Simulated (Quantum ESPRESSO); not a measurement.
# 2H-WSSe, 1 layer, stepped through the field along the normal, part 2 of 4

What law, if any, do the results for 2H-WSSe, 1 layer follow against the field along the normal?

Quantum ESPRESSO 7.5; plane-wave DFT, PBE, PseudoDojo fully relativistic norm-conserving pseudopotentials.

So far. Step 2 (Relaxing cell and ions of the reference):  The last row is no step: it is a fresh SCF in the final cell with a new plane-wave basis, +1 meV from the row before.

**3. Ground state, 0 V/Å**

The self-consistent run of this member.

Level of this step: plane-wave DFT, PBE, PseudoDojo fully relativistic norm-conserving pseudopotentials (Quantum ESPRESSO 7.5).

m0.scf.in reads:

```
&control
  prefix = 'm0.scf'
  outdir = './out'
  pseudo_dir = './pseudo'
  calculation = 'scf'
  tprnfor = .true.
  tefield = .true.
  dipfield = .true.
/
&system
  ibrav = 0
  nat = 3
  ntyp = 3
  ecutwfc = 78
  ecutrho = 312
  occupations = 'smearing'
  smearing = 'fd'
  degauss = 0.002
  edir = 3
  emaxpos = 0.97
  eopreg = 0.04
  eamp = 0.0
  noncolin = .true.
  lspinorb = .true.
  nbnd = 42
/
&electrons
  conv_thr = 1e-09
  mixing_beta = 0.4
  electron_maxstep = 120
  mixing_mode = 'plain'
/
ATOMIC_SPECIES
  Se  78.9710  Se.dojo-fr-pbe-0.4-standard.upf
  W   183.8400  W.dojo-fr-pbe-0.4-standard.upf
  S   32.0600  S.dojo-fr-pbe-0.4-standard.upf
CELL_PARAMETERS angstrom
  3.22149388300000 0.00000000000000 0.00000000000000
  -1.61074694200000 2.78989554100000 0.00000000000000
  0.00000000000000 0.00000000000000 20.60481280800000
ATOMIC_POSITIONS crystal
  Se  0.333333333300 0.666666666700 0.421149789900
  W   0.000000000000 0.000000000000 0.504593355700
  S   0.333333333300 0.666666666700 0.579513564600
K_POINTS automatic
  6 6 1 0 0 0
```

Started as:

```sh
$ OMP_NUM_THREADS=1 mpirun -n 4 pw.x -nk 2 -in m0.scf.in > m0.scf.out
```

Log:

```text
[banner, memory and clock lines left out]
Program PWSCF v.7.5 starts
[citation notice left out]

[...]
bravais-lattice index     =            0
     lattice parameter (alat)  =       6.0877  a.u.
     unit-cell volume          =    1249.7137 (a.u.)^3
     number of atoms/cell      =            3
     number of atomic types    =            3
     number of electrons       =        36.00
     number of Kohn-Sham states=           42
     kinetic-energy cutoff     =      78.0000  Ry
     charge density cutoff     =     312.0000  Ry
     scf convergence threshold =      1.0E-09
     mixing beta               =       0.4000
     number of iterations used =            8  plain     mixing
     Exchange-correlation= PBE
                           (   1   4   3   4   0   0   0)
     Non magnetic calculation with spin-orbit

[...]
PseudoPot. # 1 for Se read from file:
     ./pseudo/Se.dojo-fr-pbe-0.4-standard.upf
     Pseudo is Norm-conserving + core correction, Zval = 16.0
     Generated using ONCVPSP code by D. R. Hamann
     Using radial grid of 1214 points, 10 beta functions with:
                l(1) =   0
                l(2) =   0
                l(3) =   1
                l(4) =   1
                l(5) =   1
                l(6) =   1
                l(7) =   2
                l(8) =   2
                l(9) =   2
               l(10) =   2

     PseudoPot. # 2 for W  read from file:
     ./pseudo/W.dojo-fr-pbe-0.4-standard.upf
     Pseudo is Norm-conserving + core correction, Zval = 14.0
     Generated using ONCVPSP code by D. R. Hamann
     Using radial grid of 1396 points, 14 beta functions with:
                l(1) =   0
                l(2) =   0
                l(3) =   1
                l(4) =   1
                l(5) =   1
                l(6) =   1
                l(7) =   2
                l(8) =   2
                l(9) =   2
               l(10) =   2
               l(11) =   3
               l(12) =   3
               l(13) =   3
               l(14) =   3

     PseudoPot. # 3 for S  read from file:
     ./pseudo/S.dojo-fr-pbe-0.4-standard.upf
     Pseudo is Norm-conserving + core correction, Zval =  6.0
     Generated using ONCVPSP code by D. R. Hamann
     Using radial grid of 1146 points, 10 beta functions with:
                l(1) =   0
                l(2) =   0
                l(3) =   1
                l(4) =   1
                l(5) =   1
                l(6) =   1
                l(7) =   2
                l(8) =   2
                l(9) =   2
               l(10) =   2

     atomic species   valence    mass     pseudopotential
     Se               16.00    78.97100     Se( 1.00)
     W                14.00   183.84000     W ( 1.00)
     S                 6.00    32.06000     S ( 1.00)

     No symmetry found

[...]
number of k points=    20  Fermi-Dirac smearing, width (Ry)=  0.0020
[...]
Dense  grid:   116271 G-vectors     FFT dimensions: (  36,  36, 225)

     Initial potential from superposition of free atoms

     starting charge      35.9994, renormalised to      36.0000

     negative rho (up, down):  3.305E-05 0.000E+00

     Adding external electric field

     Computed dipole along edir(3) :
        Dipole                0.0005 Ry au,          0.0012 Debye
        Dipole field          0.0000 Ry au,

        Potential amp.       -0.0003 Ry
        Total length         37.3800 bohr

     Starting wfcs are   46 randomized atomic wfcs

     per-process dynamical memory:   177.4 Mb

     Self-consistent Calculation

     iteration #  1     ecut=    78.00 Ry     beta= 0.40
     Davidson diagonalization with overlap
     ethr =  1.00E-02,  avg # of iterations =  2.8

     Threshold (ethr) on eigenvalues was too large:
     Diagonalizing with lowered threshold

     Davidson diagonalization with overlap
     ethr =  2.10E-04,  avg # of iterations =  5.3

     negative rho (up, down):  1.811E-05 0.000E+00

     Adding external electric field

     Computed dipole along edir(3) :
        Dipole               -0.3087 Ry au,         -0.7847 Debye
        Dipole field         -0.0031 Ry au,

        Potential amp.        0.2321 Ry
        Total length         37.3800 bohr

     total energy              =    -416.62318135 Ry
     estimated scf accuracy    <       0.10744701 Ry

     iteration #  2     ecut=    78.00 Ry     beta= 0.40
[...]
negative rho (up, down):  1.517E-05 0.000E+00

[...]
Dipole                0.0175 Ry au,          0.0446 Debye
[...]
total energy              =    -416.60683001 Ry
     estimated scf accuracy    <       0.29852570 Ry

     iteration #  3     ecut=    78.00 Ry     beta= 0.40
[...]
negative rho (up, down):  6.291E-06 0.000E+00

[...]
Dipole               -0.0511 Ry au,         -0.1299 Debye
[...]
total energy              =    -416.64479816 Ry
     estimated scf accuracy    <       0.02670358 Ry

     iteration #  4     ecut=    78.00 Ry     beta= 0.40
[...]
negative rho (up, down):  4.435E-07 0.000E+00

[...]
Dipole               -0.0882 Ry au,         -0.2242 Debye
[...]
total energy              =    -416.64598003 Ry
     estimated scf accuracy    <       0.00278460 Ry

     iteration #  5     ecut=    78.00 Ry     beta= 0.40
[...]
negative rho (up, down):  3.438E-07 0.000E+00

[...]
Dipole               -0.0707 Ry au,         -0.1798 Debye
[...]
total energy              =    -416.64652744 Ry
     estimated scf accuracy    <       0.00186668 Ry

     iteration #  6     ecut=    78.00 Ry     beta= 0.40
[...]
negative rho (up, down):  1.087E-07 0.000E+00

[...]
Dipole               -0.0609 Ry au,         -0.1547 Debye
[...]
total energy              =    -416.64660088 Ry
     estimated scf accuracy    <       0.00018789 Ry

[...]
iteration # 10     ecut=    78.00 Ry     beta= 0.40
[...]
Dipole               -0.0666 Ry au,         -0.1694 Debye
[...]
total energy              =    -416.64665402 Ry
     estimated scf accuracy    <       0.00000004 Ry

     iteration # 11     ecut=    78.00 Ry     beta= 0.40
[...]
Dipole               -0.0666 Ry au,         -0.1693 Debye
[...]
total energy              =    -416.64665403 Ry
     estimated scf accuracy    <       0.00000002 Ry

     iteration # 12     ecut=    78.00 Ry     beta= 0.40
[...]
Dipole               -0.0666 Ry au,         -0.1692 Debye
[...]
total energy              =    -416.64665403 Ry
     estimated scf accuracy    <          1.7E-09 Ry

     iteration # 13     ecut=    78.00 Ry     beta= 0.40
[...]
Dipole               -0.0667 Ry au,         -0.1694 Debye
[...]
End of self-consistent calculation

          k = 0.0000 0.0000 0.0000 ( 14659 PWs)   bands (ev):

   -73.7741 -73.7741 -48.1033 -48.1033 -48.0685 -48.0685 -47.2176 -47.2176
   -47.1871 -47.1871 -47.1719 -47.1719 -45.1585 -45.1585 -35.4421 -35.4421
   -35.2910 -35.2910 -14.8355 -14.8355 -13.3338 -13.3338  -6.2797  -6.2797
    -2.7668  -2.7668  -2.5613  -2.5613  -2.3075  -2.3075  -1.3337  -1.3337
    -1.0736  -1.0736  -0.1014  -0.1014   2.8922   2.8922   2.9799   2.9799
     3.2022   3.2022

          k = 0.0000 0.1925 0.0000 ( 14593 PWs)   bands (ev):

   -73.7706 -73.7706 -48.1028 -48.1028 -48.0684 -48.0683 -47.2172 -47.2165
   -47.1876 -47.1876 -47.1721 -47.1712 -45.1725 -45.1708 -35.4540 -35.4531
   -35.3463 -35.3461 -14.4191 -14.3960 -13.1622 -13.1170  -5.7811  -5.7574
    -3.7093  -3.6931  -3.0136  -2.9231  -2.4335  -2.3939  -1.7252  -1.6676
    -1.3898  -1.3381  -0.3904  -0.3515   2.1245   2.2379   2.6655   2.7768
     2.8895   2.9274

[...]
the Fermi energy is     0.9784 ev

!    total energy              =    -416.64665403 Ry
     estimated scf accuracy    <          3.5E-10 Ry
     smearing contrib. (-TS)   =      -0.00000000 Ry
     internal energy E=F+TS    =    -416.64665403 Ry

     The total energy is F=E-TS. E is the sum of the following terms:
     one-electron contribution =   -2164.58039752 Ry
     hartree contribution      =    1078.85586351 Ry
     xc contribution           =     -88.07162240 Ry
     ewald contribution        =     757.14945771 Ry
     electric field correction =       0.00004467 Ry

     convergence has been achieved in  13 iterations

     Forces acting on atoms (cartesian axes, Ry/au):

     atom    1 type  1   force =     0.00000001    0.00000012   -0.00570127
     atom    2 type  2   force =     0.00000001   -0.00000009    0.00167515
     atom    3 type  3   force =    -0.00000002   -0.00000003    0.00402612

     Total force =     0.007178     Total SCF correction =     0.000182

[...]
```

It took 3.4 min on 4 MPI ranks of Arm Neoverse V1, shared host; peak memory 1.1 GiB; 14 min of CPU time.

This step gave:

| Property | Result |
| --- | --- |
| free energy | -5668.7665 eV |
| Fermi energy | 0.9784 eV |
| dipole along the normal | -0.03527 e·Å |
| valence top, on the run's zero | 0.2347 eV |
| conduction bottom, on the run's zero | 1.693 eV |
| gap by band count | 1.459 eV |

**4. Potential by pp.x, 0 V/Å**

plot_num = 11 writes the bare and Hartree potential, from which vacuum levels or, in a crystal, the mean potential are read.

m0.pot.in reads:

```
&inputpp
  prefix = 'm0.scf'
  outdir = './out'
  filplot = 'm0.pot.dat'
  plot_num = 11
/
```

Started as:

```sh
$ OMP_NUM_THREADS=1 mpirun -n 4 pp.x -in m0.pot.in > m0.pot.out
```

Log:

```text
[banner, memory and clock lines left out]
Program POST-PROC v.7.5 starts

          URL

     ./out/m0.scf.save/

     IMPORTANT: XC functional enforced from input :
     Exchange-correlation= PBE
                           (   1   4   3   4   0   0   0)
     Any further DFT definition will be discarded
     Please, verify this is what you really want

     Adding external electric field

     Computed dipole along edir(3) :
        Dipole               -0.0667 Ry au,         -0.1694 Debye
        Dipole field         -0.0007 Ry au,

        Potential amp.        0.0501 Ry
        Total length         37.3800 bohr

     Calling punch_plot, plot_num =  11

     Adding external electric field

     Computed dipole along edir(3) :
        Dipole               -0.0667 Ry au,         -0.1694 Debye
        Dipole field         -0.0007 Ry au,

        Potential amp.        0.0501 Ry
        Total length         37.3800 bohr

     Writing data to file  m0.pot.dat
     Message from routine chdens:
     namelist plot not found or invalid, exiting
```

Wall time 1 s (4 MPI ranks); peak memory 0.09 GiB; 3.7 s of CPU time.

Read from the output:

| Property | Result |
| --- | --- |
| slope of the potential above | 1.97e-5 eV/Å |
| upper vacuum line continued to the top atoms, over the valence top | 5.523 eV |
| slope of the potential below | -2.22e-5 eV/Å |
| lower vacuum line continued to the bottom atoms, over the valence top | 4.812 eV |
| vacuum level at the upper face over the valence top of the mesh | 5.523 eV |
| vacuum level at the lower face over the valence top of the mesh | 4.813 eV |

Electrostatic potential energy of an electron, with the sawtooth; zero at the highest filled level of the SCF mesh. The potential energy, planar mean by z:

| z (Å) | potential energy, planar mean (eV) |
| --- | --- |
| 0.0 | 4.99 |
| 0.5 | 4.81 |
| 1.0 | 4.81 |
| 1.5 | 4.81 |
| 2.0 | 4.81 |
| 2.5 | 4.81 |
| 3.0 | 4.81 |
| 3.5 | 4.81 |
| 4.0 | 4.81 |
| 4.5 | 4.81 |
| 5.0 | 4.81 |
| 5.5 | 4.81 |
| 6.0 | 4.79 |
| 6.5 | 4.73 |
| 7.0 | 4.44 |
| 7.5 | 3.16 |
| 8.0 | -2.52 |
| 8.5 | -12.8 |
| 9.0 | -11.2 |
| 9.5 | -5.69 |
| 10.0 | -19.8 |
| 10.5 | -34.1 |
| 11.0 | -10.7 |
| 11.5 | -8.52 |
| 12.0 | -13.1 |
| 12.5 | -2.67 |
| 13.0 | 3.75 |
| 13.5 | 5.15 |
| 14.0 | 5.44 |
| 14.5 | 5.51 |
| 15.0 | 5.52 |
| 15.5 | 5.52 |
| 16.0 | 5.52 |
| 16.5 | 5.52 |
| 17.0 | 5.52 |
| 17.5 | 5.52 |
| 18.0 | 5.52 |
| 18.5 | 5.52 |
| 19.0 | 5.52 |
| 19.5 | 5.52 |
| 20.0 | 5.50 |
| 20.5 | 5.08 |

[end of part 2 of 4]

[Logs are printed without paths, hosts, clocks, repeated set-up lines and the standing remarks that a program may print on its own settings, such as how far it seeks lower states.]

[Hosts, paths, dates, database ids (printed as entryN), source tags and the programs' standing remarks are cut or masked in the printed files.]

[Maps of the electrostatic potential energy from the unnamed code leave out the sawtooth potential of an applied field or a dipole correction, so their vacuum need not be flat; planar profiles and work functions include it.]
